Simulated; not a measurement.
## HfS2 (1T monolayer): the gap up the ladder of methods

Aim: the gap of HfS2 (1T monolayer) at several levels of theory on one structure, with the time that each takes.

Calculated with an electronic-structure code; density functionals, hybrids and G0W0, plane waves, PAW.

### 1. The structure

The cell holds 3 atoms: 1 Hf and 2 S. Its edges and angles: a = 3.622 Å, b = 3.622 Å, c = 29.000 Å, α = 90.0°, β = 90.0°, γ = 120.0°. Vacuum lies along c.

Coordinates:

```cif
data_structure
_symmetry_space_group_name_H-M 'P 1'
_symmetry_Int_Tables_number 1
_cell_length_a 3.6222
_cell_length_b 3.6222
_cell_length_c 29.0000
_cell_angle_alpha 90.000
_cell_angle_beta 90.000
_cell_angle_gamma 120.000
_cell_volume 329.51
loop_
_atom_site_label
_atom_site_type_symbol
_atom_site_fract_x
_atom_site_fract_y
_atom_site_fract_z
_atom_site_occupancy
Hf1 Hf 0.00000 0.00000 0.50000 1
S2 S 0.33333 0.66667 0.55010 1
S3 S 0.66667 0.33333 0.44990 1
```

The structure was relaxed with PBE-D3(BJ). At the settings of the band run the largest force is still 0.07 eV/Å. The runs that relaxed it are not among those shown. Spin-orbit coupling is left out unless a step names it. The Coulomb interaction is cut off across the vacuum.

### 2. PBE on the 6×6×1 mesh

Levels along a band path, at the cheap level, show where the edges lie and whether the meshes to come will hold them.

This step: DFT, PBE, plane waves, PAW; PAW set soft_1.

Input file input.yaml:

```yaml
crystal:
  lattice:
    - [3.6221838344, 0.0, 0.0]
    - [-1.8110919172, 3.1369032178, 0.0]
    - [0.0, 0.0, 29.0]
  atoms:
    - { symbol: Hf, position: [0.0, 0.0, 0.5] }
    - { symbol: S, position: [0.3333333333, 0.6666666667, 0.5501038486] }
    - { symbol: S, position: [0.6666666667, 0.3333333333, 0.4498961514] }
  periodic: [true, true, false]
kpoints:
  mp_grid: { grid: [6, 6, 1] }
  band_path:
    path:
      - [0, 0, 0]
      - [0.5, 0, 0]
      - [0.3333333333333, 0.3333333333333, 0]
      - [0, 0, 0]
    npoints: 10
hamiltonian:
  xc: pbe
  pseudopotentials: { kind: paw, paw: { folder: soft_1 } }
scf:
  occupations: { method: fermi_dirac, width: 0.02 }
  n_extra_bands: 5
output:
  eigenvalues: true
  forces: true
  stress: true
  write_density: true
  write_potential: true
  elf: true
  volumetric_format: npy
```

The run is started by

```console
> dft run input.yaml --threads 3 --pin off --max-ram 92160MiB --backend cuda --events-out ev --progress --plain --runs-dir out --devices 1 --max-vram 13GiB
```

Numbers of over 12 decimals in the logs are rounded to 6 here.

What it wrote:

```text
scf.n_extra_bands = 5 over 19 filled bands (N_el = 38.0): the run solves 24 bands
GPUs: using 1 of 1 available (devices: 1).
Engine: dft, x86_64-unknown-linux-gnu
Pseudopotentials: kind: paw
Pseudopotential: Hf, paw, valence charge 26, recommended cutoff 420 eV (normal), soft_1/Hf.paw
Pseudopotential: S, paw, valence charge 6, recommended cutoff 420 eV (normal), soft_1/S.paw
Functional definition: PBE
  parameter kappa = 0.804
  parameter beta = 0.066725
  exchange = pbe_x(kappa = kappa, mu = beta*pi^2/3)
  correlation = pbe_c(beta = beta)
device memory: the entry about to start is reckoned to put 3.7 GiB on a device that reports 59.2 GiB free (of which the cap on the GPU budget leaves the run 13.0 GiB)
GPU FFT provider: cuFFT
GPU libraries: cuBLAS 13.8.2, cuFFT 12.4.0, cuSOLVER 12.3.4
Crystal: 3 atoms, lattice volume = 329.511 Å³
Basis set: ecut = 420 eV, 6337 PW (Γ), exchange–correlation on 50×50×400 points (8 copies of the dense FFT grid, shifted against one another)
Bands: 24, of which v1, the nominal top of the filled ones, is band 19 counted from 1 (18 counted from 0)
Symmetry: 12 space group operations
Space group: P-3m1 (ITA 164), of the structure as read, at distance tolerance 6.9e-5 Å
k-points: 7 of 36
Non-local potential: Hf, projectors of the file, l = 0: 3, l = 1: 2, l = 2: 2, l = 3: 3
Non-local potential: S, projectors of the file, l = 0: 2, l = 1: 2, l = 2: 1
PAW form: soft (Blöchl's): semilocal exchange-correlation on the pseudo side does not see the compensation charge
PAW one-centre angular grid: Hf, 590 points (default); XC on 64 Gauss nodes
PAW one-centre angular grid: S, 110 points (default); XC on 64 Gauss nodes
Initial density: superposition of atomic densities (neutral atoms: chi_scale 0, normalization atom)
Initial wavefunctions: pseudopotential atomic-orbital guess
GPU buffer pool allocated for 125000 grid points (all kernels)
GPU transforms: local potential and band sums: pruned to the plane-wave sphere, on 25×25×200
Functional: x = pbe(κ = 0.804, μ = 0.219515), c = pbe(β = 0.066725)
SCF iter   1: F=—  HF=-17531.936076 eV  |F-HF|=—  |Δ(HF+E_count)|=         —  Δρ=2.41e-2  dr2=3.10e0  ethr=3.10e-3  ⟨swp⟩=16.3  Hψ=1419  notcnv=0
preconditioner: auto → none  [insulator: Δε(μ)=2.184 eV  Ē_g=12.021 eV  σ=0.020 eV  W_gap=1.00  n_scr=16 (ndim 8)  ℏωp=11.2 eV  f_vac=0.769  D(μ)=0.00/eV (n_scr^D=0)  ε∞_Penn≈1.9]
SCF iter   2: F=—  HF=-17531.267110 eV  |F-HF|=—  |Δ(HF+E_count)|=   6.69e-1  Δρ=1.32e-2  dr2=1.15e0  ethr=3.10e-3  ⟨swp⟩=4.1  Hψ=451  notcnv=0  defer=7
SCF iter   3: F=—  HF=-17531.071215 eV  |F-HF|=—  |Δ(HF+E_count)|=   1.96e-1  Δρ=6.42e-3  dr2=2.53e-1  ethr=3.03e-3  ⟨swp⟩=4.4  Hψ=409  notcnv=0  defer=7
SCF iter   4: F=—  HF=-17531.030913 eV  |F-HF|=—  |Δ(HF+E_count)|=   4.03e-2  Δρ=3.17e-3  dr2=2.59e-2  ethr=6.67e-4  ⟨swp⟩=3.6  Hψ=348  notcnv=0  defer=7
SCF iter   5: F=—  HF=-17531.032700 eV  |F-HF|=—  |Δ(HF+E_count)|=   1.79e-3  Δρ=8.24e-4  dr2=1.25e-3  ethr=6.81e-5  ⟨swp⟩=3.6  Hψ=386  notcnv=0  defer=7
SCF iter   6: F=—  HF=-17531.032105 eV  |F-HF|=—  |Δ(HF+E_count)|=   5.95e-4  Δρ=1.99e-4  dr2=1.87e-4  ethr=3.29e-6  ⟨swp⟩=2.7  Hψ=345  notcnv=0  defer=7
SCF iter   7: F=—  HF=-17531.032030 eV  |F-HF|=—  |Δ(HF+E_count)|=   7.53e-5  Δρ=5.03e-5  dr2=3.86e-6  ethr=4.91e-7  ⟨swp⟩=3.6  Hψ=392  notcnv=0  defer=7
SCF iter   8: F=—  HF=-17531.032270 eV  |F-HF|=—  |Δ(HF+E_count)|=   2.40e-4  Δρ=1.16e-5  dr2=2.52e-7  ethr=1.02e-8  ⟨swp⟩=4.0  Hψ=407  notcnv=0  defer=6
SCF iter   9: F=-17531.032270 eV  HF=-17531.032270 eV  |F-HF|=5.56e-8  |Δ(HF+E_count)|=   1.61e-7  Δρ=3.32e-6  dr2=6.80e-8  ethr=2.63e-10  ⟨swp⟩=26.4  Hψ=2232  notcnv=0
SCF 1 converged in 9 iterations: F = -17531.032270 eV  dr2 = 6.80e-8
[...]
device memory: the entry about to start is reckoned to put 2.4 GiB on a device that reports 59.5 GiB free (of which the cap on the GPU budget leaves the run 13.0 GiB)
NSCF: frozen V_eff on 31 k-points, pencils in batches of 32, up to order 108
WARN: The input density's exchange-correlation potential varies sharply where the density is thin. Do not read a vacuum level from v_tot or v_xc, or from such a field of the output density. On a cell that repeats whose density bears no net charge and no dipole along the vacuum's axis use v_es (v_loc + v_h of the components); under efield.dipole_correction with no amplitude use v_es + v_field, which holds any external [...]
SCF converged after 9 iterations
Free energy (F): -17531.032270 eV
Harris-Foulkes:  -17531.032270 eV  (|F-HF|=5.56e-8)
Internal energy: -17531.032270 eV  (E = F + TS)
E sigma→0 (E₀):  -17531.032270 eV
Fermi energy:    -5.735964 eV
--- Per-component energies (eV) ---
  E_band       = -790.045574
  E_kinetic    = 615.965949
  E_local      = -78380.825443  (includes V_loc(G=0)·N_el)
  E_nonlocal   = 130.051867
  E_hartree    = 38671.464379
  E_xc         = -443.790535
  E_vxc        = -419.383478  (∫ρ·V_xc dr)
  E_paw        = -8914.805797  (= ΣΔE_a)
  E_vpaw       = -78.827410  (= ΣTr[D̂ρ^β])
  E_aug_tail   = 0.000081  (compensation charges beyond the density's cutoff)
  E_ewald      = 30790.907228
  E_smearing   = -0.000000  (= −TS)
  E_closure    = 0.000000  (closes the sum)
  Σ components = -17531.032270   (vs F -17531.032270, Δ=0.00e0)
--- Forces (eV/Å), atoms counted from 1 ---
  atom   1  Hf     0.00000000     0.00000000     0.00000000
  atom   2  S     -0.00000000    -0.00000000     0.07279974
  atom   3  S      0.00000000     0.00000000    -0.07279974
  max |Σ_I F_I| component: 1.39e-17 eV/Å
--- 2D stress c σ (N/m, compression-positive) ---
        1.066922       0.000000       0.000000
        0.000000       1.066922       0.000000
        0.000000       0.000000       0.000000
  P = ½ c Tr σ = 1.0669 N/m
--- Band table (eV; the first three rows and the last of 7) ---
  k-point 0: bands = [... 15 lower, -8.9665, -7.2547, -6.3413, -6.3413, -4.2906, -4.2906, -3.5761, -1.0336, ... 1 higher]
  k-point 1: bands = [... 15 lower, -8.8204, -7.8624, -6.9288, -6.8540, -4.4289, -3.5147, -3.0521, -1.4608, ... 1 higher]
  k-point 2: bands = [... 15 lower, -8.8884, -8.7047, -7.3857, -7.2490, -4.9390, -2.6012, -2.3728, -0.6273, ... 1 higher]
  k-point 6: bands = [... 15 lower, -9.7984, -8.2331, -8.2331, -8.1521, -3.5359, -2.7288, -2.7288, -0.4102, ... 1 higher]
```

Elapsed: 4.2 s, on 1 × NVIDIA H100 80GB HBM3 (shared by 6 runs) with 3 threads of AMD EPYC 7R13 (Zen 3), shared host; peak memory 1 GiB; 5.5 s of CPU time.

The column dr2 measures how far the density is from self-consistency, as an energy; F and HF (Harris–Foulkes) agree once it is small.

Numbers from this step:

| Property | Result |
| --- | --- |
| filled bands | 19 |
| gap | 1.219 eV |
| valence top at | Γ |
| conduction bottom at | M |
| least direct gap | 2.051 eV |
| cell height | 29.00 Å |
| thickness between outer atoms | 2.906 Å |
| ionisation potential (top face) | 6.341 eV |
| electron affinity (top face) | 5.122 eV |

The gap is indirect, with the least direct gap 0.83 eV higher.

### 3. PBE+SOC on the 6×6×1 mesh

The many-body steps leave out spin-orbit coupling, so its effect is taken from a two-component run, with twice the bands.

This step: DFT, PBE with spin-orbit coupling, plane waves, PAW; PAW set soft_1.

Input file input.yaml:

```yaml
crystal:
  lattice:
    - [3.6221838344, 0.0, 0.0]
    - [-1.8110919172, 3.1369032178, 0.0]
    - [0.0, 0.0, 29.0]
  atoms:
    - { symbol: Hf, position: [0.0, 0.0, 0.5] }
    - { symbol: S, position: [0.3333333333, 0.6666666667, 0.5501038486] }
    - { symbol: S, position: [0.6666666667, 0.3333333333, 0.4498961514] }
  periodic: [true, true, false]
kpoints:
  mp_grid: { grid: [6, 6, 1] }
  band_path:
    path: [[0.0, 0.0, 0.0], [0.5, 0.0, 0.0], [0.3333333333, 0.3333333333, 0.0]]
    npoints: 1
hamiltonian:
  xc: pbe
  pseudopotentials: { kind: paw_fr, paw: { folder: soft_1 } }
scf:
  occupations: { method: fermi_dirac, width: 0.02 }
  n_extra_bands: 10
magnetization:
  noncollinear: true
  spin_orbit: true
output:
  eigenvalues: true
  forces: true
  stress: true
```

What it wrote:

```text
[...]
GPUs: using 1 of 1 available (devices: 1).
[...]
non-collinear run that drives no moment, with spin-orbit: no starting moment large enough to seed its density (crystal.atoms[].spin), no starting occupations that ask for one, no magnetisation constraint and no magnetic field, so the semilocal B_xc is pinned to zero
[...]
GPU FFT provider: cuFFT
GPU libraries: cuBLAS 13.8.2, cuFFT 12.4.0, cuSOLVER 12.3.4
Crystal: 3 atoms, lattice volume = 329.511 Å³
Basis set: ecut = 420 eV, 6337 PW (Γ), exchange–correlation on 50×50×400 points (8 copies of the dense FFT grid, shifted against one another)
Bands: 48, of which v1, the nominal top of the filled ones, is band 38 counted from 1 (37 counted from 0)
Symmetry: 12 space group operations + 12 with time reversal
[...]
k-points: 7 of 36
[...]
Fermi energy:    -5.706083 eV
[...]
--- Forces (eV/Å), atoms counted from 1 ---
  atom   1  Hf     0.00000000     0.00000000     0.00000000
  atom   2  S     -0.00000000    -0.00000000     0.06020998
  atom   3  S     -0.00000000     0.00000000    -0.06020998
  max |Σ_I F_I| component: 9.25e-18 eV/Å
--- 2D stress c σ (N/m, compression-positive) ---
        0.971693       0.000000       0.000000
        0.000000       0.971693       0.000000
        0.000000       0.000000       0.000000
  P = ½ c Tr σ = 0.9717 N/m
--- Band table (eV; the first three rows and the last of 7) ---
  k-point 0: bands = [... 34 lower, -6.4074, -6.4074, -6.2736, -6.2736, -4.3132, -4.3132, -4.2797, -4.2797, ... 6 higher]
  k-point 1: bands = [... 34 lower, -6.9618, -6.9618, -6.8172, -6.8172, -4.4268, -4.4268, -3.5294, -3.5294, ... 6 higher]
  k-point 2: bands = [... 34 lower, -7.4213, -7.4213, -7.2123, -7.2123, -4.9327, -4.9327, -2.6402, -2.6402, ... 6 higher]
  k-point 6: bands = [... 34 lower, -8.2245, -8.2245, -8.1211, -8.1211, -3.5411, -3.5411, -2.8359, -2.8359, ... 6 higher]
[key lines of the parts left out:]
SCF converged after 8 iterations
Magnetization: |M| = 0.0000 μB,  M = (+0.0000, +0.0000, +0.0000) μB
Free energy (F): -17549.686931 eV
```

It took 6.6 s on 1 × NVIDIA H100 80GB HBM3 (shared by 6 runs) with 3 threads; peak memory 1.1 GiB; 8.8 s of CPU time.

This step gave:

```
gap                             : 1.157 eV
valence top at                  : Γ
conduction bottom at            : M
least direct gap                : 1.960 eV
cell height                     : 29.00 Å
thickness between outer atoms   : 2.906 Å
ionisation potential (top face) : 6.274 eV
electron affinity (top face)    : 5.117 eV
```

The gap stands −0.06 eV against PBE.

### 4. HSE06 on the 6×6×1 mesh

HSE06 mixes in a quarter of exact exchange at short range. Exchange couples all pairs of k points, which makes a full band path dear, so levels are read on the mesh and at chosen points.

This step: DFT, HSE06, plane waves, PAW; PAW set soft_1.

input.yaml, the sections that differ from step 3:

```yaml
hamiltonian:
  xc: hse06
  pseudopotentials: { kind: paw, paw: { folder: soft_1 } }
scf:
  occupations: { method: fixed }
  n_extra_bands: 5
output:
  eigenvalues: true
  write_density: true
  write_potential: true
  elf: true
  volumetric_format: npy
# crystal, kpoints: as in step 3
# magnetization: removed
```

What it wrote:

```text
[...]
GPUs: using 1 of 1 available (devices: 1).
[...]
davidson cushion auto → on  (no smearing: the cushion is to keep the highest requested band from converging to the state above it; pin scf.eigensolver.cushion to override)
[...]
GPU FFT provider: cuFFT
GPU libraries: cuBLAS 13.8.2, cuFFT 12.4.0, cuSOLVER 12.3.4
Crystal: 3 atoms, lattice volume = 329.511 Å³
Basis set: ecut = 420 eV, 6337 PW (Γ)
[...]
k-point 0: bands = [... 15 lower, -9.8891, -7.9742, -6.9918, -6.9918, -3.9781, -3.9781, -3.1787, -0.7670, ... 1 higher]
  k-point 1: bands = [... 15 lower, -9.7381, -8.6123, -7.6014, -7.5516, -4.1522, -3.1493, -2.6439, -1.1203, ... 1 higher]
  k-point 2: bands = [... 15 lower, -9.7834, -9.6135, -8.1499, -7.9926, -4.7208, -2.1166, -1.8914, -0.2424, ... 1 higher]
  k-point 6: bands = [... 15 lower, -10.8090, -9.0865, -9.0865, -9.0388, -3.1489, -2.2859, -2.2859, 0.0231, ... 1 higher]
  the weakly bound empty levels are not read free of the cell's end (exact_exchange)
[key lines of the parts left out:]
Free energy (F): -17532.677794 eV
Fermi energy:    -6.991769 eV
```

It took 20 s on 1 × NVIDIA H100 80GB HBM3 (shared by 6 runs) with 3 threads; peak memory 1.2 GiB; 23 s of CPU time.

This step gave:

| Property | Result |
| --- | --- |
| gap | 2.057 eV |
| valence top at | Γ |
| conduction bottom at | M |
| least direct gap | 3.014 eV |
| ionisation potential (top face) | 6.992 eV |
| electron affinity (top face) | 4.934 eV |

The gap stands +0.84 eV against PBE.

### 5. G0W0@PBE, 6×6×1 mesh, 438 empty bands, screening to 70 eV, PAW set soft_1 files

Now the one-shot GW correction: screening in the RPA, then the self-energy of the levels asked for. This step takes PAW set soft_1 files.

This step: G0W0 on PBE, plane waves, PAW; PAW set soft_1.

Input file input.yaml:

```yaml
crystal:
  lattice:
    - [3.6221838344, 0.0, 0.0]
    - [-1.8110919172, 3.1369032178, 0.0]
    - [0.0, 0.0, 29.0]
  atoms:
    - { symbol: Hf, position: [0.0, 0.0, 0.5] }
    - { symbol: S, position: [0.3333333333, 0.6666666667, 0.5501038486] }
    - { symbol: S, position: [0.6666666667, 0.3333333333, 0.4498961514] }
  periodic: [true, true, false]
kpoints:
  mp_grid: { grid: [6, 6, 1] }
hamiltonian:
  xc: pbe
  pseudopotentials: { kind: paw, paw: { folder: soft_1 } }
scf:
  occupations: { method: fixed }
  convergence: { dr2_threshold: 1.0e-10 }
gw:
  n_empty_bands: 438
  ecut_chi: 70.0
  qp_bands: [v2, c2]
  qp_kpoints: band_edges
  screening: { model: contour_deformation }
```

What it wrote:

```text
GPUs: using 1 of 1 available (devices: 1).
[...]
GPU FFT provider: cuFFT
GPU libraries: cuBLAS 13.8.2, cuFFT 12.4.0, cuSOLVER 12.3.4
Crystal: 3 atoms, lattice volume = 329.511 Å³
Basis set: ecut = 420 eV, 6337 PW (Γ)
Bands: 23, of which v1, the nominal top of the filled ones, is band 19 counted from 1 (18 counted from 0)
[... 1 set-up line as in the run before ...]
[...]
k-points: 7 of 36
[...]
1    21     -3.5147   -11.2168    -4.5426   -16.5180  0.7194    -2.7298    -2.7560  root
[...]
6    18     -8.2331   -18.3721     2.6568   -15.1577  0.6788    -8.8038    -8.7905  root
     6    19     -8.1521   -18.1485     2.7547   -14.7276  0.6975    -8.8384    -8.8183  root
     6    20     -3.5360   -10.2892    -4.7812   -15.8182  0.7276    -2.7621    -2.7883  root
     6    21     -2.7289   -10.9504    -4.8450   -16.5577  0.7024    -1.9437    -1.9666  root
[key lines of the parts left out:]
SCF converged after 11 iterations
Free energy (F): -17531.032291 eV
Fermi energy:    -6.341305 eV
```

Elapsed: 20 s, on 1 × NVIDIA H100 80GB HBM3 (shared by 6 runs) with 3 threads; peak memory 1.8 GiB; 28 s of CPU time.

This step gave:

* bands summed: 457
* plane waves in the screening matrix: 477
* G0W0 gap on the mesh: 2.375 eV
* k of the valence top: 0, 0, 0
* k of the conduction bottom: 0, -0.5, 0
* starting gap on the mesh: 1.219 eV
* least direct G0W0 gap on the computed points: 3.317 eV

The gap on the mesh goes from 1.22 eV to 2.37 eV, a correction of +1.16 eV. Between the two edge states, bare exchange in place of the xc potential would open the gap by 6.60 eV, and correlation takes back 5.44 eV.

### 6. Gap and cost by level

Times are wall times on 1 × NVIDIA H100 80GB HBM3 (shared by 6 runs) with 3 threads of AMD EPYC 7R13 (Zen 3), shared host, good to a factor of about two. G0W0 rows are gaps on the mesh, lowered by the amount that the mesh misses the start's edges, a rough step that assumes the same correction there, and left as they are where G0W0 moved an edge. Each GW time includes its own self-consistent start, and the row with a band path holds that path's cost.

| level | mesh | empty bands, cutoff | gap (eV) | least direct gap (eV) | time |
| --- | --- | --- | --- | --- | --- |
| PBE | 6×6×1 | - | 1.22 | 2.05 | 4.2 s |
| PBE+SOC | 6×6×1 | - | 1.16 | 1.96 | 6.6 s |
| HSE06 | 6×6×1 | - | 2.06 | 3.01 | 20 s |
| G0W0@PBE | 6×6×1 | 438, 70 eV | 2.37 | - | 20 s |

### 7. Results

```yaml
pbe: 1.22 eV
pbe_soc: 1.16 eV
hse06: 2.06 eV
g0w0_pbe: 2.37 eV (457 bands)
how_g0w0_is_read: gap on the mesh, lowered by the amount that the mesh misses the start's edges, a rough step that assumes the same correction there
known_limits: not at the basis limit; coarse mesh for a sheet; no spin-orbit coupling
```

In words: No functional comes within 0.25 eV of G0W0@PBE. Of the functionals, HSE06 lies nearest G0W0@PBE (−0.32 eV). Spin-orbit coupling changes the PBE gap by −0.06 eV; only rows marked SOC hold it. Bands and cutoff are finite, so the gap is not at the basis limit. The miss can reach some tenths of an eV and take either sign; the mesh is an error of its own. The mesh in the plane is coarse for a sheet; gap and any exciton binding can still move on denser ones.

[Paths, hosts, dates, memory and timing lines, banners, echoed tables and standing remarks are left out of the program output.]

[Logs are printed without paths, hosts, clocks, repeated set-up lines and the standing remarks that a program may print on its own settings, such as how far it seeks lower states.]

[Runs of the session that timed out or met a known fault of the program may be left out.]

[Cells called generated may have been cut or substituted from an entry of the Crystallography Open Database or the Materials Project.]

[Hosts, paths, dates, database ids (printed as entryN), source tags and the programs' standing remarks are cut or masked in the printed files.]
